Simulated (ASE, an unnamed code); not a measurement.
# AlN(110) slab (350 atoms): from LDA to hybrid functionals, part 2 of 3

Wanted: a ladder of functionals for AlN(110) slab (350 atoms) at one geometry.

unnamed code; Kohn-Sham DFT, PBE, PAW (set soft_2), plane waves.

The cell: 175 Al and 175 N. Beside vacuum, support functions can miss their usual error bounds without a warning. The main run has no spin polarisation. Only the Γ point is sampled, in a cell whose shortest periodic width is 22 Å.

So far. Step 3 (Functional HSE06): Forces differ from the reference by 184 meV/Å r.m.s., 17 % of their size; the gap by +1.1 eV. It took 61 s and 21 cycles; the reference's time can't be set against it, since the two runs asked for unlike analyses. Step 4 (Functional r2SCAN (500 eV)): Forces differ from the reference by 133 meV/Å r.m.s., 13 % of their size; the gap by +0.38 eV.

## 5. Functional LDA

LDA has no gradient correction and tends to overbind.

This step: Kohn-Sham DFT, LDA, PAW (set soft_2), plane waves (unnamed code).

input.yaml reads:

```yaml
crystal:
  lattice:
    - [21.67989, 0.0, 0.0]
    - [0.0, 21.9, 0.0]
    - [0.0, 0.0, 16.19426]
  atoms:
    [... the 350 atom lines of step 2 ...]
kpoints:
  mp_grid: { grid: [1, 1, 1] }
hamiltonian:
  xc: lda
scf:
  occupations: { method: fixed }
output:
  forces: true
  populations: true
  dos:
    method: { smearing: { sigma: 0.08 } }
    de: 0.1
    projected: { site_lists: { Al: [Al], "N": ["N"] } }
  eigenvalues: true
```

Run with:

```
$ dft run input.yaml --threads 32 --pin off --max-ram 143360MiB --backend cuda --events-out ev --progress --plain --runs-dir out
```

The program printed:

```text
[...]
GPU FFT provider: cuFFT
GPU libraries: cuBLAS 13.8.1, cuFFT 12.4.0, cuSOLVER 12.3.2
[...]
Crystal: 350 atoms, lattice volume = 7688.866 Å³
Basis set: ecut = 420 eV, 150303 PW (Γ)
Bands: 1050, of which v1, the nominal top of the filled ones, is band 700 counted from 1 (699 counted from 0)
Symmetry: 1 space group operations
[...]
k-points: 1
[...]
GPU buffer pool allocated for 2700000 grid points (all kernels)
[...]
SCF iter   1: F=—  HF=-155524.189714 eV  |F-HF|=—  |Δ(HF+E_count)|=         —  Δρ=6.78e-3  dr2=3.75e0  ethr=1.77e-3  ⟨swp⟩=6.0  Hψ=4434  notcnv=0  defer=345
[...]
SCF iter  10: F=—  HF=-155523.249590 eV  |F-HF|=—  |Δ(HF+E_count)|=   1.69e-7  Δρ=1.53e-6  dr2=2.49e-7  ethr=1.52e-10  ⟨swp⟩=2.0  Hψ=1302  notcnv=0  defer=347
SCF iter  11: F=-155523.249590 eV  HF=-155523.249590 eV  |F-HF|=3.45e-8  |Δ(HF+E_count)|=   1.38e-8  Δρ=7.32e-7  dr2=5.27e-8  ethr=7.14e-12  ⟨swp⟩=33.0  Hψ=9203  notcnv=0
SCF 1 converged in 11 iterations: F = -155523.249590 eV  dr2 = 5.27e-8
[...]
SCF converged after 11 iterations
Free energy (F): -155523.249590 eV
[...]
Internal energy: -155523.249590 eV  (E = F + TS)
E sigma→0 (E₀):  -155523.249590 eV
Fermi energy:    1.003566 eV
[...]
Σ components = -155523.249590   (vs F -155523.249590, Δ=0.00e0)
--- Forces (eV/Å), atoms counted from 1 ---
[... 350 lines of forces left out ...]
  max |Σ_I F_I| component: 5.47e-4 eV/Å
--- Band table (eV) ---
[... left out ...]
--- Löwdin populations: 350 sites ---
  site symbol       q [e]
[... 350 lines, one an atom, left out ...]
  spilling = 0.009313 (of n_electrons = 1400.000000)
```

Run time: 5.9 s. Hardware: 1 × NVIDIA GB200 with 32 threads of Arm Neoverse V2, shared host; peak memory 2.9 GiB.

That memory is the host's; the program planned up to 21.5 GiB on the GPU.

Forces differ from the reference by 137 meV/Å r.m.s., 13 % of their size; the gap by +0.0064 eV.

## 6. Functional HSE06, support functions

HSE06 mixes in a quarter of exact exchange at short range, which counters self-interaction, at a higher cost. Besides, the basis becomes support functions.

This step: Kohn-Sham DFT, HSE06, PAW (set soft_2), localised support functions (medium) (unnamed code).

input.yaml, the sections that differ from step 5:

```yaml
hamiltonian:
  xc: hse06
scf:
  occupations: { method: fixed }
  eigensolver: { kind: { support_functions: { accuracy: medium } } }
  mixing: { beta: 0.2 }
  max_iter: 150
output:
  forces: true
  populations: true
  dos:
    method: { smearing: { sigma: 0.08 } }
    de: 0.1
    projected: { site_lists: { Al: [Al], "N": ["N"] } }
# crystal, kpoints: as in step 5
```

The program printed:

```text
Warning: scf.eigensolver.kind.support_functions: disabling space-group detection — the functions' gradient is summed over unrotated k-points, so no spatial operation reduces the k-mesh or symmetrises the density; time reversal is kept, so that k and −k are solved as one point where they differ and the mesh holds both, and exact exchange and, on two spinor components, a DFT+U term hold to it where the run has them: [...]
settings of this run that can trade accuracy for cost: scf.eigensolver.kind.support_functions [...]
[...]
GPU FFT provider: cuFFT
GPU libraries: cuBLAS 13.8.1, cuFFT 12.4.0, cuSOLVER 12.3.2
[...]
Crystal: 350 atoms, lattice volume = 7688.866 Å³
Basis set: ecut = 420 eV, 150303 PW (Γ), exchange–correlation on 300×300×240 points (8 copies of the dense FFT grid, shifted against one another)
Bands: 840, of which v1, the nominal top of the filled ones, is band 700 counted from 1 (699 counted from 0)
Symmetry: 1 space group operations
k-points: 1
[...]
GPU buffer pool allocated for 2700000 grid points (all kernels)
Eigensolver: Support functions (medium, 108×108×84 points, laid for a spacing of at most 0.212739 Å, radius 3.895770 Å, up to 3.994772 Å in less dense regions, 157 sites without an atom, 1 species' potentials softened for the grid, 2 wholly corrected for its errors in the mean over positions, [...]
[...]
Frozen-core exchange: fock
SCF iter   1: F=—  HF=-162046.126263 eV  |F-HF|=—  |Δ(HF+E_count)|=         —  Δρ=1.37e-1  dr2=1.97e3  ethr=1.00e-1
[...]
SCF iter  17: F=—  HF=-161627.893384 eV  |F-HF|=—  |Δ(HF+E_count)|=   2.15e-3  Δρ=7.85e-6  dr2=4.58e-6  ethr=2.32e-9  κ⁻¹=1.1e-5(r=8)
SCF iter  18: F=-161627.893401 eV  HF=-161627.893401 eV  |F-HF|=2.53e-7  |Δ(HF+E_count)|=   1.77e-5  Δρ=3.98e-6  dr2=1.02e-6  ethr=3.27e-10
No other occupation of the levels around the gap (2.072 eV) was tried. Of the excitations found among 13 occupied and 13 unoccupied levels over 3.18 eV the one that comes closest to being self-consistent, from an occupied level near N atom 51 (98 % of it band 699) into an unoccupied one near N atom 189 (100 % of it band 700), [...]
SCF 1 converged in 18 iterations: F = -161627.914145 eV  dr2 = 1.02e-6
[...]
output.dos: on the support functions the solved levels are converged up to 5.197 eV from the Fermi level, so that the curves end at 4.706 eV, below the run's highest bands: a larger scf.n_extra_bands or scf.max_iter (beside forces or a stress its default or more) can extend them
SCF converged after 18 iterations
[...]
Free energy (F): -161627.914145 eV
Frozen-core exchange: fock
[...]
Internal energy: -161627.914145 eV  (E = F + TS)
E sigma→0 (E₀):  -161627.914145 eV
Fermi energy:    0.553417 eV
[...]
Σ components = -161627.914145   (vs F -161627.914145, Δ=0.00e0)
Long-range exchange: its coarse grid errs by some 1.5e-3 eV a cell, by an estimate without the compensation charges of PAW files and what lies past its reach
--- Forces (eV/Å), atoms counted from 1 ---
[... 350 lines of forces left out ...]
  max |Σ_I F_I| component: 7.62e-3 eV/Å
--- Band table (eV) ---
[... left out ...]
  guard bands above this table: 57 of the run's 840 bands (output.publish_guard_bands: true publishes all)
--- Löwdin populations: 350 sites ---
  site symbol       q [e]
[... 350 lines, one an atom, left out ...]
  spilling = 0.010066 (of n_electrons = 1400.000000)
```

The job ended after 25 s (1 × NVIDIA GB200 with 32 threads; peak memory 5 GiB; 72 s of CPU time).

That memory is the host's; the program planned up to 21.7 GiB on the GPU.

The program notes that the band table was not solved further than the SCF left it and it switched symmetry off.

Keys that differ from the reference: hamiltonian.xc = "hse06", support_functions.accuracy = "medium", scf.max_iter = 150 and scf.mixing.beta = 0.2.

Forces differ from the reference by 184 meV/Å r.m.s., 17 % of their size; the gap by +1.1 eV. It took 25 s and 18 cycles; the reference's time can't be set against it, since the two runs asked for unlike analyses. The two runs also began from different starting densities, which bears on cycles and time. Against plane waves with the same functional the forces differ by 0.54 meV/Å r.m.s.

## 7. Functional PBE0

PBE0 mixes in a quarter of exact exchange at all ranges.

This step: Kohn-Sham DFT, PBE0, PAW (set soft_2), plane waves (unnamed code).

input.yaml, the sections that differ from step 6:

```yaml
hamiltonian:
  xc: pbe0
scf:
  occupations: { method: fixed }
output:
  forces: true
  populations: true
  dos:
    method: { smearing: { sigma: 0.08 } }
    de: 0.1
    projected: { site_lists: { Al: [Al], "N": ["N"] } }
  eigenvalues: true
# crystal, kpoints: as in step 6
```

The program printed:

```text
[...]
GPU FFT provider: cuFFT
GPU libraries: cuBLAS 13.8.1, cuFFT 12.4.0, cuSOLVER 12.3.2
[...]
Crystal: 350 atoms, lattice volume = 7688.866 Å³
Basis set: ecut = 420 eV, 150303 PW (Γ), exchange–correlation on 300×300×240 points (8 copies of the dense FFT grid, shifted against one another)
Bands: 1050, of which v1, the nominal top of the filled ones, is band 700 counted from 1 (699 counted from 0)
Symmetry: 1 space group operations
[...]
k-points: 1
[...]
GPU buffer pool allocated for 2700000 grid points (all kernels)
[...]
SCF iter   1: F=—  HF=-161566.748069 eV  |F-HF|=—  |Δ(HF+E_count)|=         —  Δρ=2.97e-3  dr2=6.38e-1  ethr=1.77e-3  ⟨swp⟩=13.0  Hψ=8122  notcnv=0  reapply=1
[...]
SCF iter   6: F=—  HF=-161566.842509 eV  |F-HF|=—  |Δ(HF+E_count)|=   5.20e-4  Δρ=5.97e-5  dr2=3.47e-4  ethr=8.22e-8  ⟨swp⟩=8.0  Hψ=3345  notcnv=0
SCF iter   7: F=-161566.842682 eV  HF=-161566.842648 eV  |F-HF|=3.34e-5  |Δ(HF+E_count)|=   1.39e-4  Δρ=2.87e-5  dr2=5.70e-5  ethr=2.48e-8  ⟨swp⟩=8.0  Hψ=3216  notcnv=0
SCF 1 stopped early in 7 iterations: F = -161566.842682 eV  dr2 = 5.70e-5
[...]
GPU FFT provider: cuFFT
GPU libraries: cuBLAS 13.8.1, cuFFT 12.4.0, cuSOLVER 12.3.2
[...]
GPU buffer pool allocated for 2700000 grid points (all kernels)
[...]
Exchange kernel: α = 0.2500, full range, Wigner–Seitz truncation, v(0) = 13225.9414 eV·Å³, q-mesh 1×1×1, nearest image of the exchange supercell L = 16.19 Å, pair-density grid 108×108×80, without the augmentation charges, whose exchange is taken in its separable form (sized by the pseudopotential files, [...]
Frozen-core exchange: fock
SCF iter   1: F=—  HF=-161667.193582 eV  |F-HF|=—  |Δ(HF+E_count)|=         —  Δρ=4.70e-3  dr2=2.39e0  ethr=4.07e-8  ⟨swp⟩=16.0  Hψ=11067  notcnv=0  reapply=2
[...]
SCF iter   8: F=—  HF=-161667.410743 eV  |F-HF|=—  |Δ(HF+E_count)|=   1.86e-3  Δρ=5.68e-5  dr2=6.29e-4  ethr=2.70e-8  ⟨swp⟩=6.0  Hψ=3596  notcnv=0  defer=36
SCF iter   9: F=-161667.410569 eV  HF=-161667.410604 eV  |F-HF|=3.53e-5  |Δ(HF+E_count)|=   1.38e-4  Δρ=1.72e-5  dr2=8.92e-5  ethr=2.70e-8  ⟨swp⟩=5.0  Hψ=3012  notcnv=0
SCF 2 stopped early in 9 iterations: F = -161667.410569 eV  dr2 = 8.92e-5
[...]
hybrid outer 1: dexx = +1.152e0 eV, tail = 4.48e-4 eV
GPU FFT provider: cuFFT
GPU libraries: cuBLAS 13.8.1, cuFFT 12.4.0, cuSOLVER 12.3.2
[...]
GPU buffer pool allocated for 2700000 grid points (all kernels)
[...]
Frozen-core exchange: fock
SCF iter   1: F=—  HF=-161667.406868 eV  |F-HF|=—  |Δ(HF+E_count)|=         —  Δρ=2.26e-5  dr2=5.94e-5  ethr=1.60e-7  ⟨swp⟩=10.0  Hψ=2478  notcnv=0
[...]
SCF iter   5: F=—  HF=-161667.406874 eV  |F-HF|=—  |Δ(HF+E_count)|=   1.16e-7  Δρ=4.54e-7  dr2=1.10e-7  ethr=3.33e-11  ⟨swp⟩=9.0  Hψ=2817  notcnv=0
SCF iter   6: F=-161667.406875 eV  HF=-161667.406875 eV  |F-HF|=2.97e-8  |Δ(HF+E_count)|=   3.96e-7  Δρ=9.57e-7  dr2=5.46e-8  ethr=6.15e-12 (applied; sched 1.03e-12)  ⟨swp⟩=7.0  Hψ=3506  notcnv=0  defer=56
SCF 3 converged in 6 iterations: F = -161667.406875 eV  dr2 = 5.46e-8
[...]
the search or the solves at the SCF's close seem to have found levels that the self-consistency loop had missed (the run counts 1). By its estimate they hold under 1e-12 electrons; where the run keeps them, the occupations were computed again with them
[...]
Free energy (F): -161667.406875 eV
Frozen-core exchange: fock
[...]
Internal energy: -161667.406875 eV  (E = F + TS)
E sigma→0 (E₀):  -161667.406875 eV
Fermi energy:    0.164287 eV
[...]
Σ components = -161667.406875   (vs F -161667.406875, Δ=-2.91e-11)
--- Forces (eV/Å), atoms counted from 1 ---
[... 350 lines of forces left out ...]
  max |Σ_I F_I| component: 1.84e-3 eV/Å
--- Band table (eV) ---
[... left out ...]
--- Löwdin populations: 350 sites ---
  site symbol       q [e]
[... 350 lines, one an atom, left out ...]
  spilling = 0.010031 (of n_electrons = 1400.000000)
```

Elapsed: 65 s, on 1 × NVIDIA GB200 with 32 threads; peak memory 9.7 GiB.

That memory is the host's; the program planned up to 31.1 GiB on the GPU.

Forces differ from the reference by 189 meV/Å r.m.s., 18 % of their size; the gap by +1.8 eV. It took 65 s and 22 cycles; the reference's time can't be set against it, since the two runs asked for unlike analyses.

## 8. Functional PBEsol

PBEsol restores the gradient expansion of exchange for slowly varying densities and usually gives shorter bonds in solids than PBE.

This step: Kohn-Sham DFT, PBEsol, PAW (set soft_2), plane waves (unnamed code).

input.yaml: that of step 7 with these lines changed.

```diff
@@ -10,3 +10,3 @@
 hamiltonian:
-  xc: pbe0
+  xc: pbesol
 scf:
```

The program printed:

```text
[...]
GPU FFT provider: cuFFT
GPU libraries: cuBLAS 13.8.1, cuFFT 12.4.0, cuSOLVER 12.3.2
[...]
Crystal: 350 atoms, lattice volume = 7688.866 Å³
Basis set: ecut = 420 eV, 150303 PW (Γ), exchange–correlation on 300×300×240 points (8 copies of the dense FFT grid, shifted against one another)
Bands: 1050, of which v1, the nominal top of the filled ones, is band 700 counted from 1 (699 counted from 0)
Symmetry: 1 space group operations
[...]
k-points: 1
[...]
GPU buffer pool allocated for 2700000 grid points (all kernels)
[...]
SCF iter   1: F=—  HF=-158354.972375 eV  |F-HF|=—  |Δ(HF+E_count)|=         —  Δρ=7.46e-3  dr2=4.23e0  ethr=1.77e-3  ⟨swp⟩=6.0  Hψ=4434  notcnv=0  defer=345
[...]
SCF iter  10: F=—  HF=-158353.940413 eV  |F-HF|=—  |Δ(HF+E_count)|=   3.55e-7  Δρ=1.15e-6  dr2=1.42e-7  ethr=8.11e-11  ⟨swp⟩=2.0  Hψ=1301  notcnv=0  defer=347
SCF iter  11: F=-158353.940413 eV  HF=-158353.940413 eV  |F-HF|=2.15e-8  |Δ(HF+E_count)|=   5.37e-8  Δρ=6.99e-7  dr2=5.02e-8  ethr=7.14e-12  ⟨swp⟩=33.0  Hψ=8977  notcnv=0
SCF 1 converged in 11 iterations: F = -158353.940413 eV  dr2 = 5.02e-8
[...]
SCF converged after 11 iterations
Free energy (F): -158353.940413 eV
[...]
Internal energy: -158353.940413 eV  (E = F + TS)
E sigma→0 (E₀):  -158353.940413 eV
Fermi energy:    1.198875 eV
[...]
Σ components = -158353.940413   (vs F -158353.940413, Δ=0.00e0)
--- Forces (eV/Å), atoms counted from 1 ---
[... 350 lines of forces left out ...]
  max |Σ_I F_I| component: 1.11e-4 eV/Å
--- Band table (eV) ---
[... left out ...]
--- Löwdin populations: 350 sites ---
  site symbol       q [e]
[... 350 lines, one an atom, left out ...]
  spilling = 0.009438 (of n_electrons = 1400.000000)
```

Elapsed: 5.3 s, on 1 × NVIDIA GB200 with 32 threads; peak memory 2.9 GiB.

That memory is the host's; the program planned up to 21.4 GiB on the GPU.

Forces differ from the reference by 48 meV/Å r.m.s., 4.5 % of their size.

## 9. Functional B3LYP

B3LYP mixes in a fifth of exact exchange at all ranges, with LYP correlation.

This step: Kohn-Sham DFT, B3LYP, PAW (set soft_2), plane waves (unnamed code).

input.yaml: that of step 8 with these lines changed.

```diff
@@ -10,3 +10,3 @@
 hamiltonian:
-  xc: pbesol
+  xc: b3lyp
 scf:
```

The program printed:

```text
[...]
GPU FFT provider: cuFFT
GPU libraries: cuBLAS 13.8.1, cuFFT 12.4.0, cuSOLVER 12.3.2
[...]
Crystal: 350 atoms, lattice volume = 7688.866 Å³
Basis set: ecut = 420 eV, 150303 PW (Γ), exchange–correlation on 300×300×240 points (8 copies of the dense FFT grid, shifted against one another)
Bands: 1050, of which v1, the nominal top of the filled ones, is band 700 counted from 1 (699 counted from 0)
Symmetry: 1 space group operations
[...]
k-points: 1
[...]
GPU buffer pool allocated for 2700000 grid points (all kernels)
[...]
SCF iter   1: F=—  HF=-162404.787344 eV  |F-HF|=—  |Δ(HF+E_count)|=         —  Δρ=1.29e-2  dr2=1.27e1  ethr=1.77e-3  ⟨swp⟩=14.0  Hψ=8136  notcnv=0  reapply=1
[...]
SCF iter   7: F=—  HF=-162401.723426 eV  |F-HF|=—  |Δ(HF+E_count)|=   9.12e-4  Δρ=6.99e-5  dr2=4.96e-4  ethr=6.52e-8  ⟨swp⟩=10.0  Hψ=4288  notcnv=0
SCF iter   8: F=-162401.723467 eV  HF=-162401.723490 eV  |F-HF|=2.31e-5  |Δ(HF+E_count)|=   6.42e-5  Δρ=2.60e-5  dr2=8.26e-5  ethr=3.54e-8  ⟨swp⟩=8.0  Hψ=3215  notcnv=0
SCF 1 stopped early in 8 iterations: F = -162401.723467 eV  dr2 = 8.26e-5
[...]
GPU FFT provider: cuFFT
GPU libraries: cuBLAS 13.8.1, cuFFT 12.4.0, cuSOLVER 12.3.2
[...]
GPU buffer pool allocated for 2700000 grid points (all kernels)
[...]
Frozen-core exchange: fock
SCF iter   1: F=—  HF=-162561.135142 eV  |F-HF|=—  |Δ(HF+E_count)|=         —  Δρ=3.93e-3  dr2=1.81e0  ethr=5.90e-8  ⟨swp⟩=16.0  Hψ=10493  notcnv=0  reapply=2
[...]
SCF iter   7: F=—  HF=-162561.109559 eV  |F-HF|=—  |Δ(HF+E_count)|=   8.44e-3  Δρ=7.84e-5  dr2=7.38e-4  ethr=5.90e-8  ⟨swp⟩=9.0  Hψ=4109  notcnv=0  defer=1
SCF iter   8: F=-162561.109400 eV  HF=-162561.109417 eV  |F-HF|=1.63e-5  |Δ(HF+E_count)|=   1.43e-4  Δρ=1.67e-5  dr2=1.28e-4  ethr=4.52e-8  ⟨swp⟩=4.0  Hψ=2658  notcnv=0
SCF 2 stopped early in 8 iterations: F = -162561.109400 eV  dr2 = 1.28e-4
[...]
hybrid outer 1: dexx = +5.905e-1 eV, tail = 3.48e-4 eV
GPU FFT provider: cuFFT
GPU libraries: cuBLAS 13.8.1, cuFFT 12.4.0, cuSOLVER 12.3.2
[...]
GPU buffer pool allocated for 2700000 grid points (all kernels)
[...]
Frozen-core exchange: fock
SCF iter   1: F=—  HF=-162561.107821 eV  |F-HF|=—  |Δ(HF+E_count)|=         —  Δρ=2.95e-5  dr2=8.93e-5  ethr=1.24e-7  ⟨swp⟩=10.0  Hψ=2488  notcnv=0
[...]
SCF iter   5: F=—  HF=-162561.107818 eV  |F-HF|=—  |Δ(HF+E_count)|=   6.39e-7  Δρ=1.54e-6  dr2=1.85e-7  ethr=3.35e-11  ⟨swp⟩=7.0  Hψ=3186  notcnv=0  defer=42
SCF iter   6: F=-162561.107817 eV  HF=-162561.107817 eV  |F-HF|=7.74e-9  |Δ(HF+E_count)|=   2.74e-8  Δρ=5.32e-7  dr2=3.70e-8  ethr=9.23e-12  ⟨swp⟩=12.0  Hψ=2844  notcnv=0  defer=5
SCF 3 converged in 6 iterations: F = -162561.107817 eV  dr2 = 3.70e-8
[...]
Free energy (F): -162561.107818 eV
Frozen-core exchange: fock
[...]
Internal energy: -162561.107818 eV  (E = F + TS)
E sigma→0 (E₀):  -162561.107818 eV
Fermi energy:    0.523589 eV
[...]
Σ components = -162561.107818   (vs F -162561.107818, Δ=-2.91e-11)
--- Forces (eV/Å), atoms counted from 1 ---
[... 350 lines of forces left out ...]
  max |Σ_I F_I| component: 2.23e-3 eV/Å
--- Band table (eV) ---
[... left out ...]
--- Löwdin populations: 350 sites ---
  site symbol       q [e]
[... 350 lines, one an atom, left out ...]
  spilling = 0.009543 (of n_electrons = 1400.000000)
```

Run time: 61 s. Hardware: 1 × NVIDIA GB200 with 32 threads; peak memory 9.6 GiB; 3.1 min of CPU time.

That memory is the host's; the program planned up to 31.1 GiB on the GPU.

Forces differ from the reference by 171 meV/Å r.m.s., 16 % of their size; the gap by +1.5 eV. It took 61 s and 22 cycles; the reference's time can't be set against it, since the two runs asked for unlike analyses.

[end of part 2 of 3]

[Logs are printed without paths, hosts, clocks, repeated set-up lines and the standing remarks that a program may print on its own settings, such as how far it seeks lower states.]

[Hosts, paths, dates, database ids (printed as entryN), source tags and the programs' standing remarks are cut or masked in the printed files.]
